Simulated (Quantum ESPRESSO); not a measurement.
# 1T-ZrSSe, 1 layer, stepped through biaxial strain, part 6 of 7

What law, if any, do the results for 1T-ZrSSe, 1 layer follow against biaxial strain?

Quantum ESPRESSO 7.5; plane-wave DFT, PBE, GBRV ultrasoft pseudopotentials.

So far. Step 6 (Bands along a path, -4 %): Along this path the valence top lies at Γ and the conduction bottom at M. Step 7 (Relaxing the ions, -3 %): The relaxation lowers the energy by 10 meV an atom.

## 9. Relaxation with pw.x, 3 %

The input, m7.relax.in:

```
&control
  prefix = 'm7.relax'
  outdir = './out'
  pseudo_dir = './pseudo'
  nstep = 40
  forc_conv_thr = 0.0003
  calculation = 'relax'
  tstress = .true.
/
&system
  ibrav = 0
  nat = 3
  ntyp = 3
  ecutwfc = 50
  ecutrho = 250
  occupations = 'smearing'
  smearing = 'fd'
  degauss = 0.002
/
&electrons
  conv_thr = 1e-09
  mixing_beta = 0.4
  electron_maxstep = 120
  mixing_mode = 'plain'
/
&ions
/
ATOMIC_SPECIES
  Se  78.9710  se_pbe_v1.uspp.F.UPF
  Zr  91.2240  zr_pbe_v1.uspp.F.UPF
  S   32.0600  s_pbe_v1.4.uspp.F.UPF
CELL_PARAMETERS angstrom
  3.85226786876000 0.00000000000000 0.00000000000000
  -1.92613393438000 3.33616183725000 0.00000000000000
  0.00000000000000 0.00000000000000 18.30225778000000
ATOMIC_POSITIONS crystal
  Se  0.666666666700 0.333333333300 0.417251710600
  Zr  0.000000000000 0.000000000000 0.506841822500
  S   0.333333333300 0.666666666700 0.582657100300
K_POINTS automatic
  12 12 1 0 0 0
```

Launch:

```bash
> OMP_NUM_THREADS=1 mpirun -n 4 pw.x -nk 4 -in m7.relax.in > m7.relax.out
```

The log of the run:

```text
[banner, memory and clock lines left out]
Program PWSCF v.7.5 starts
[...]
Message from routine setup:
[...]
number of electrons       =        24.00
     number of Kohn-Sham states=           16
     kinetic-energy cutoff     =      50.0000  Ry
     charge density cutoff     =     250.0000  Ry
[...]
number of k points=    19  Fermi-Dirac smearing, width (Ry)=  0.0020
[...]
Dense  grid:   106039 G-vectors     FFT dimensions: (  40,  40, 180)
[...]
negative rho (up, down):  6.207E-02 0.000E+00
     Starting wfcs are   21 randomized atomic wfcs
[...]
negative rho (up, down):  6.314E-02 0.000E+00
[...]
estimated scf accuracy    <       0.20948128 Ry
[...]
negative rho (up, down):  6.359E-02 0.000E+00
[...]
estimated scf accuracy    <       0.07278866 Ry
[...]
negative rho (up, down):  6.419E-02 0.000E+00
[...]
estimated scf accuracy    <       0.00978802 Ry
[...]
negative rho (up, down):  6.439E-02 0.000E+00
[...]
estimated scf accuracy    <       0.00446323 Ry
[...]
negative rho (up, down):  6.478E-02 0.000E+00
[...]
estimated scf accuracy    <       0.00106113 Ry
[...]
negative rho (up, down):  6.479E-02 0.000E+00
[...]
estimated scf accuracy    <       0.00010048 Ry
[...]
negative rho (up, down):  6.477E-02 0.000E+00
[...]
estimated scf accuracy    <       0.00000525 Ry
[...]
negative rho (up, down):  6.476E-02 0.000E+00
[...]
estimated scf accuracy    <       0.00000616 Ry
[...]
negative rho (up, down):  6.476E-02 0.000E+00
[...]
estimated scf accuracy    <       0.00000007 Ry
[...]
negative rho (up, down):  6.476E-02 0.000E+00
[...]
estimated scf accuracy    <       0.00000005 Ry
[...]
negative rho (up, down):  6.476E-02 0.000E+00
[...]
estimated scf accuracy    <          4.1E-09 Ry
[...]
negative rho (up, down):  6.476E-02 0.000E+00
[...]
the Fermi energy is    -1.5121 ev
!    total energy              =    -167.16992543 Ry
     estimated scf accuracy    <          5.5E-10 Ry
     smearing contrib. (-TS)   =      -0.00000000 Ry
     internal energy E=F+TS    =    -167.16992543 Ry
[...]
one-electron contribution =    -568.58273959 Ry
     hartree contribution      =     284.46624506 Ry
     xc contribution           =     -55.80299935 Ry
     ewald contribution        =     172.74956844 Ry
     convergence has been achieved in  12 iterations
     negative rho (up, down):  6.476E-02 0.000E+00
[...]
Total force =     0.026433     Total SCF correction =     0.000065
[...]
negative rho (up, down):  6.476E-02 0.000E+00
[...]
negative rho (up, down):  6.482E-02 0.000E+00
[...]
negative rho (up, down):  6.482E-02 0.000E+00
[...]
estimated scf accuracy    <       0.00005092 Ry
[...]
negative rho (up, down):  6.482E-02 0.000E+00
[...]
estimated scf accuracy    <       0.00002913 Ry
[...]
negative rho (up, down):  6.483E-02 0.000E+00
[...]
estimated scf accuracy    <       0.00000098 Ry
[...]
negative rho (up, down):  6.483E-02 0.000E+00
[...]
estimated scf accuracy    <       0.00000093 Ry
[...]
negative rho (up, down):  6.483E-02 0.000E+00
[...]
estimated scf accuracy    <       0.00000025 Ry
[...]
negative rho (up, down):  6.483E-02 0.000E+00
[...]
estimated scf accuracy    <       0.00000008 Ry
[...]
negative rho (up, down):  6.483E-02 0.000E+00
[...]
estimated scf accuracy    <          4.7E-09 Ry
[...]
negative rho (up, down):  6.483E-02 0.000E+00
[...]
estimated scf accuracy    <          1.5E-09 Ry
[...]
negative rho (up, down):  6.483E-02 0.000E+00
[...]
the Fermi energy is    -1.5048 ev
!    total energy              =    -167.17056032 Ry
     estimated scf accuracy    <          3.7E-11 Ry
     smearing contrib. (-TS)   =      -0.00000000 Ry
     internal energy E=F+TS    =    -167.17056031 Ry
[...]
one-electron contribution =    -570.06759193 Ry
     hartree contribution      =     285.21346019 Ry
     xc contribution           =     -55.81294416 Ry
     ewald contribution        =     173.49651559 Ry
     convergence has been achieved in   9 iterations
     negative rho (up, down):  6.483E-02 0.000E+00
[...]
Total force =     0.021595     Total SCF correction =     0.000014
[...]
negative rho (up, down):  6.483E-02 0.000E+00
[...]
WARNING: bfgs curvature condition failed, Theta= 0.979
[...]
negative rho (up, down):  6.488E-02 0.000E+00
[...]
negative rho (up, down):  6.488E-02 0.000E+00
[...]
estimated scf accuracy    <       0.00006033 Ry
[...]
negative rho (up, down):  6.488E-02 0.000E+00
[...]
estimated scf accuracy    <       0.00003295 Ry
[...]
negative rho (up, down):  6.488E-02 0.000E+00
[...]
estimated scf accuracy    <       0.00000112 Ry
[...]
negative rho (up, down):  6.489E-02 0.000E+00
[...]
estimated scf accuracy    <       0.00000098 Ry
[...]
negative rho (up, down):  6.489E-02 0.000E+00
[...]
estimated scf accuracy    <       0.00000018 Ry
[...]
negative rho (up, down):  6.489E-02 0.000E+00
[...]
estimated scf accuracy    <       0.00000010 Ry
[...]
negative rho (up, down):  6.489E-02 0.000E+00
[...]
estimated scf accuracy    <          3.2E-09 Ry
[...]
negative rho (up, down):  6.489E-02 0.000E+00
[...]
estimated scf accuracy    <          1.8E-09 Ry
[...]
negative rho (up, down):  6.489E-02 0.000E+00
[...]
the Fermi energy is    -1.4955 ev
!    total energy              =    -167.17111303 Ry
     estimated scf accuracy    <          2.3E-11 Ry
     smearing contrib. (-TS)   =      -0.00000000 Ry
     internal energy E=F+TS    =    -167.17111303 Ry
[...]
one-electron contribution =    -571.71081501 Ry
     hartree contribution      =     286.04037051 Ry
     xc contribution           =     -55.82401522 Ry
     ewald contribution        =     174.32334669 Ry
     convergence has been achieved in   9 iterations
     negative rho (up, down):  6.489E-02 0.000E+00
[...]
Total force =     0.016201     Total SCF correction =     0.000011
[...]
negative rho (up, down):  6.489E-02 0.000E+00
[...]
negative rho (up, down):  6.495E-02 0.000E+00
[...]
negative rho (up, down):  6.494E-02 0.000E+00
[...]
estimated scf accuracy    <       0.00013855 Ry
[...]
negative rho (up, down):  6.495E-02 0.000E+00
[...]
estimated scf accuracy    <       0.00007678 Ry
[...]
negative rho (up, down):  6.495E-02 0.000E+00
[...]
estimated scf accuracy    <       0.00000262 Ry
[...]
negative rho (up, down):  6.495E-02 0.000E+00
[...]
estimated scf accuracy    <       0.00000244 Ry
[...]
negative rho (up, down):  6.496E-02 0.000E+00
[...]
estimated scf accuracy    <       0.00000047 Ry
[...]
negative rho (up, down):  6.496E-02 0.000E+00
[...]
estimated scf accuracy    <       0.00000017 Ry
[...]
negative rho (up, down):  6.496E-02 0.000E+00
[...]
estimated scf accuracy    <       0.00000001 Ry
[...]
negative rho (up, down):  6.496E-02 0.000E+00
[...]
estimated scf accuracy    <          7.7E-10 Ry
[...]
negative rho (up, down):  6.496E-02 0.000E+00
[...]
the Fermi energy is    -1.4817 ev
!    total energy              =    -167.17164629 Ry
     estimated scf accuracy    <          4.6E-11 Ry
     smearing contrib. (-TS)   =      -0.00000000 Ry
     internal energy E=F+TS    =    -167.17164629 Ry
[...]
one-electron contribution =    -574.18666134 Ry
     hartree contribution      =     287.28646087 Ry
     xc contribution           =     -55.84082749 Ry
     ewald contribution        =     175.56938167 Ry
     convergence has been achieved in   9 iterations
     negative rho (up, down):  6.496E-02 0.000E+00
[...]
Total force =     0.007989     Total SCF correction =     0.000021
[...]
negative rho (up, down):  6.496E-02 0.000E+00
[...]
negative rho (up, down):  6.500E-02 0.000E+00
[...]
negative rho (up, down):  6.499E-02 0.000E+00
[...]
estimated scf accuracy    <       0.00012938 Ry
[...]
negative rho (up, down):  6.500E-02 0.000E+00
[...]
estimated scf accuracy    <       0.00006797 Ry
[...]
negative rho (up, down):  6.500E-02 0.000E+00
[...]
estimated scf accuracy    <       0.00000245 Ry
[...]
negative rho (up, down):  6.500E-02 0.000E+00
[...]
estimated scf accuracy    <       0.00000239 Ry
[...]
negative rho (up, down):  6.501E-02 0.000E+00
[...]
estimated scf accuracy    <       0.00000064 Ry
[...]
negative rho (up, down):  6.501E-02 0.000E+00
[...]
estimated scf accuracy    <       0.00000014 Ry
[...]
negative rho (up, down):  6.501E-02 0.000E+00
[...]
estimated scf accuracy    <          5.0E-09 Ry
[...]
negative rho (up, down):  6.501E-02 0.000E+00
[...]
estimated scf accuracy    <          1.3E-09 Ry
[...]
negative rho (up, down):  6.501E-02 0.000E+00
[...]
the Fermi energy is    -1.4658 ev
!    total energy              =    -167.17181567 Ry
     estimated scf accuracy    <          4.0E-11 Ry
     smearing contrib. (-TS)   =      -0.00000000 Ry
     internal energy E=F+TS    =    -167.17181567 Ry
[...]
one-electron contribution =    -576.59271642 Ry
     hartree contribution      =     288.49769959 Ry
     xc contribution           =     -55.85731981 Ry
     ewald contribution        =     176.78052098 Ry
     convergence has been achieved in   9 iterations
     negative rho (up, down):  6.501E-02 0.000E+00
[...]
Total force =     0.000268     Total SCF correction =     0.000016
[...]
negative rho (up, down):  6.501E-02 0.000E+00
[...]
negative rho (up, down):  6.500E-02 0.000E+00
[...]
negative rho (up, down):  6.500E-02 0.000E+00
[...]
estimated scf accuracy    <       0.00000004 Ry
[...]
negative rho (up, down):  6.500E-02 0.000E+00
[...]
estimated scf accuracy    <       0.00000004 Ry
[...]
negative rho (up, down):  6.500E-02 0.000E+00
[...]
estimated scf accuracy    <          1.9E-09 Ry
[...]
negative rho (up, down):  6.500E-02 0.000E+00
[...]
estimated scf accuracy    <          4.1E-10 Ry
[...]
negative rho (up, down):  6.500E-02 0.000E+00
[...]
estimated scf accuracy    <          8.5E-11 Ry
[...]
negative rho (up, down):  6.500E-02 0.000E+00
[...]
the Fermi energy is    -1.4665 ev
!    total energy              =    -167.17181574 Ry
     estimated scf accuracy    <          8.5E-12 Ry
     smearing contrib. (-TS)   =      -0.00000000 Ry
     internal energy E=F+TS    =    -167.17181574 Ry
[...]
one-electron contribution =    -576.56437374 Ry
     hartree contribution      =     288.48341864 Ry
     xc contribution           =     -55.85712619 Ry
     ewald contribution        =     176.76626556 Ry
     convergence has been achieved in   6 iterations
     negative rho (up, down):  6.500E-02 0.000E+00
[...]
Total force =     0.000153     Total SCF correction =     0.000010
[...]
negative rho (up, down):  6.500E-02 0.000E+00
[...]
```

Wall time 2.3 min (4 MPI ranks of Arm Neoverse V1, shared host); peak memory 0.76 GiB.

Relaxation path:

```csv
step,energy less that of the first step (eV),largest force (eV/Å)
1,0.0000,0.5013
2,-0.0086,0.4072
3,-0.0162,0.3036
4,-0.0234,0.1475
5,-0.0257,0.0053
6,-0.0257,0.0032
```

The atoms that moved most (Å):

```
atom     dx     dy      dz  length
  S3  0.000  0.000  -0.055   0.055
 Se1  0.000  0.000   0.051   0.051
```

The relaxed structure:

```
Se Zr S
1.0
     3.85227    0.00000    0.00000
    -1.92613    3.33616    0.00000
     0.00000    0.00000   18.30226
Se Zr S
1 1 1
Direct
  0.66667 0.33333 0.42005
  0.00000 0.00000 0.50704
  0.33333 0.66667 0.57966
```

The relaxation lowers the energy by 9 meV an atom.

This step gave:

```
free energy  : -2274.4884 eV
Fermi energy : -1.466 eV
```

## 10. Ground state, 3 %

The input, m7.scf.in:

```
&control
  prefix = 'm7.scf'
  outdir = './out'
  pseudo_dir = './pseudo'
  calculation = 'scf'
  tprnfor = .true.
  tefield = .true.
  dipfield = .true.
/
&system
  ibrav = 0
  nat = 3
  ntyp = 3
  ecutwfc = 40
  ecutrho = 200
  occupations = 'smearing'
  smearing = 'fd'
  degauss = 0.002
  edir = 3
  emaxpos = 0.97
  eopreg = 0.04
  eamp = 0.0
  nbnd = 16
/
&electrons
  conv_thr = 1e-09
  mixing_beta = 0.4
  electron_maxstep = 120
  mixing_mode = 'plain'
/
ATOMIC_SPECIES
  Se  78.9710  se_pbe_v1.uspp.F.UPF
  Zr  91.2240  zr_pbe_v1.uspp.F.UPF
  S   32.0600  s_pbe_v1.4.uspp.F.UPF
CELL_PARAMETERS angstrom
  3.85226786876000 0.00000000000000 0.00000000000000
  -1.92613393438000 3.33616183725000 0.00000000000000
  0.00000000000000 0.00000000000000 18.30225778000000
ATOMIC_POSITIONS crystal
  Se  0.666666666700 0.333333333300 0.420049243800
  Zr  0.000000000000 0.000000000000 0.507043763200
  S   0.333333333300 0.666666666700 0.579657626500
K_POINTS automatic
  12 12 1 0 0 0
```

Launch:

```bash
> OMP_NUM_THREADS=1 mpirun -n 4 pw.x -nk 4 -in m7.scf.in > m7.scf.out
```

The log of the run:

```text
[banner, memory and clock lines left out]
Program PWSCF v.7.5 starts
[...]
number of electrons       =        24.00
     number of Kohn-Sham states=           16
     kinetic-energy cutoff     =      40.0000  Ry
     charge density cutoff     =     200.0000  Ry
[...]
number of k points=    74  Fermi-Dirac smearing, width (Ry)=  0.0020
[...]
Dense  grid:    75995 G-vectors     FFT dimensions: (  36,  36, 160)
[...]
negative rho (up, down):  5.997E-02 0.000E+00
[...]
Starting wfcs are   21 randomized atomic wfcs
[...]
negative rho (up, down):  6.103E-02 0.000E+00
[...]
estimated scf accuracy    <       0.20154533 Ry
[...]
negative rho (up, down):  6.154E-02 0.000E+00
[...]
estimated scf accuracy    <       0.05455599 Ry
[...]
negative rho (up, down):  6.201E-02 0.000E+00
[...]
estimated scf accuracy    <       0.01471923 Ry
[...]
negative rho (up, down):  6.223E-02 0.000E+00
[...]
estimated scf accuracy    <       0.01363334 Ry
[...]
negative rho (up, down):  6.267E-02 0.000E+00
[...]
estimated scf accuracy    <       0.00103693 Ry
[...]
negative rho (up, down):  6.269E-02 0.000E+00
[...]
estimated scf accuracy    <       0.00022885 Ry
[...]
negative rho (up, down):  6.268E-02 0.000E+00
[...]
estimated scf accuracy    <       0.00001594 Ry
[...]
negative rho (up, down):  6.268E-02 0.000E+00
[...]
estimated scf accuracy    <       0.00001292 Ry
[...]
negative rho (up, down):  6.267E-02 0.000E+00
[...]
estimated scf accuracy    <       0.00000162 Ry
[...]
negative rho (up, down):  6.267E-02 0.000E+00
[...]
estimated scf accuracy    <       0.00000001 Ry
[...]
negative rho (up, down):  6.267E-02 0.000E+00
[...]
estimated scf accuracy    <       0.00000002 Ry
[...]
negative rho (up, down):  6.267E-02 0.000E+00
[...]
Total length         33.2028 bohr
[...]
estimated scf accuracy    <       0.00000001 Ry
[...]
negative rho (up, down):  6.267E-02 0.000E+00
[...]
Computed dipole along edir(3) :
        Dipole                0.0154 Ry au,          0.0390 Debye
        Dipole field          0.0001 Ry au,
        Potential amp.       -0.0081 Ry
        Total length         33.2028 bohr
[...]
the Fermi energy is    -1.4671 ev
!    total energy              =    -167.17170813 Ry
     estimated scf accuracy    <          3.4E-10 Ry
     smearing contrib. (-TS)   =      -0.00000000 Ry
     internal energy E=F+TS    =    -167.17170813 Ry
[...]
one-electron contribution =    -576.56541634 Ry
     hartree contribution      =     288.48473621 Ry
     xc contribution           =     -55.85729540 Ry
     ewald contribution        =     176.76626555 Ry
     electric field correction =       0.00000187 Ry
     convergence has been achieved in  13 iterations
     negative rho (up, down):  6.267E-02 0.000E+00
[...]
Total force =     0.000256     Total SCF correction =     0.000081
[...]
```

Elapsed: 60 s, on 4 MPI ranks; peak memory 0.66 GiB; 4 min of CPU time.

Numbers from this step:

```
free energy                          : -2274.4870 eV
Fermi energy                         : -1.467 eV
dipole along the normal              : 0.008120 e·Å
valence top, on the run's zero       : -1.991 eV
conduction bottom, on the run's zero : -0.9278 eV
gap by band count                    : 1.063 eV
```

[end of part 6 of 7]

[Logs are printed without paths, hosts, clocks, repeated set-up lines and the standing remarks that a program may print on its own settings, such as how far it seeks lower states.]

[Hosts, paths, dates, database ids (printed as entryN), source tags and the programs' standing remarks are cut or masked in the printed files.]

[Maps of the electrostatic potential energy from the unnamed code leave out the sawtooth potential of an applied field or a dipole correction, so their vacuum need not be flat; planar profiles and work functions include it.]
